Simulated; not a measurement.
Entries from a set of simulations; values are calculated unless marked as measured.

**Simulated STM of W(100)-c(2x2)-S, hollow site**

The cell holds 11 atoms: 10 W and 1 S. Cell: a = 4.469 Å, b = 4.469 Å, c = 24.876 Å, α = 90.0°, β = 90.0°, γ = 90.0°. Vacuum lies along c.

```xyz
11
Lattice="4.4689 0.0000 0.0000 0.0000 4.4689 0.0000 0.0000 0.0000 24.8760" Properties=species:S:1:pos:R:3
W     0.0000    0.0000    8.5000
W     2.2345    2.2345    8.5000
W     0.0000    2.2345   10.0800
W     2.2345    0.0000   10.0800
W     0.0000    0.0000   11.6248
W     2.2345    2.2345   11.6248
W     0.0000    2.2345   13.2331
W     2.2345    0.0000   13.1726
W     0.0000    0.0000   14.7121
W     2.2345    2.2345   14.7121
S     2.2345    0.0000   15.7863
```

| Item | Value |
| --- | --- |
| method | plane-wave DFT, PBEsol, built-in PAW; Tersoff-Hamann images (and 1 further level or step) |
| program | unnamed code |
| settings of one run | cutoff 420 eV, 14×14×1 k-mesh, Fermi-Dirac occupations, smearing width 0.05 eV, surface W(100)-c(2x2)-S, hollow site, biases (-0.1, -0.5, -1, 0.1, 0.5, 1) V, heights (3, 4.5) Å |
| cost | 4 runs, 61 s in all on 4 threads of AMD EPYC 9R45, shared host (the runs of this entry) |
| notes | The program’s warnings: xc potential rough in thin density. Windows of 0.1 eV or less hold few states of the mesh, so their images are sensitive to sampling. The in-plane cell was held at the value typed in, not relaxed. Spin-orbit coupling is left out, which matters for the bands of elements this heavy. |
| work function | 3.92 eV |
| filled states, sample bias -0.1 V, setpoint the mean density at 3 Å | corrugation 0.91 Å, highest over S |
| filled states, sample bias -0.1 V, setpoint the mean density at 4.5 Å | corrugation 0.50 Å, highest over S |
| filled states, sample bias -0.5 V, setpoint the mean density at 3 Å | corrugation 0.63 Å, highest over S |
| filled states, sample bias -0.5 V, setpoint the mean density at 4.5 Å | corrugation 0.32 Å, highest over S |
| filled states, sample bias -1 V, setpoint the mean density at 3 Å | corrugation 0.63 Å, highest over S |
| filled states, sample bias -1 V, setpoint the mean density at 4.5 Å | corrugation 0.37 Å, highest over S |
| empty states, sample bias +0.1 V, setpoint the mean density at 3 Å | corrugation 0.27 Å, highest over W |
| empty states, sample bias +0.1 V, setpoint the mean density at 4.5 Å | corrugation 0.17 Å, highest over W |
| empty states, sample bias +0.5 V, setpoint the mean density at 3 Å | corrugation 0.37 Å, highest over S |
| empty states, sample bias +0.5 V, setpoint the mean density at 4.5 Å | corrugation 0.11 Å, highest over W |
| empty states, sample bias +1 V, setpoint the mean density at 3 Å | corrugation 0.31 Å, highest over S |
| empty states, sample bias +1 V, setpoint the mean density at 4.5 Å | corrugation 0.032 Å, highest over W |

The bright spots lie over S in the filled states and over W or, by bias and height, over S in the empty states, with corrugations from 0.032 to 0.91 Å. Between 3 and 5 Å the density falls as exp(−2κz) with κ from 1.16 to 1.32 Å⁻¹, so the current drops by a factor of 10 to 14 per ångström.

[Logs are printed without paths, hosts, clocks, repeated set-up lines and the standing remarks that a program may print on its own settings, such as how far it seeks lower states.]

[Hosts, paths, dates, database ids (printed as entryN), source tags and the programs' standing remarks are cut or masked in the printed files.]
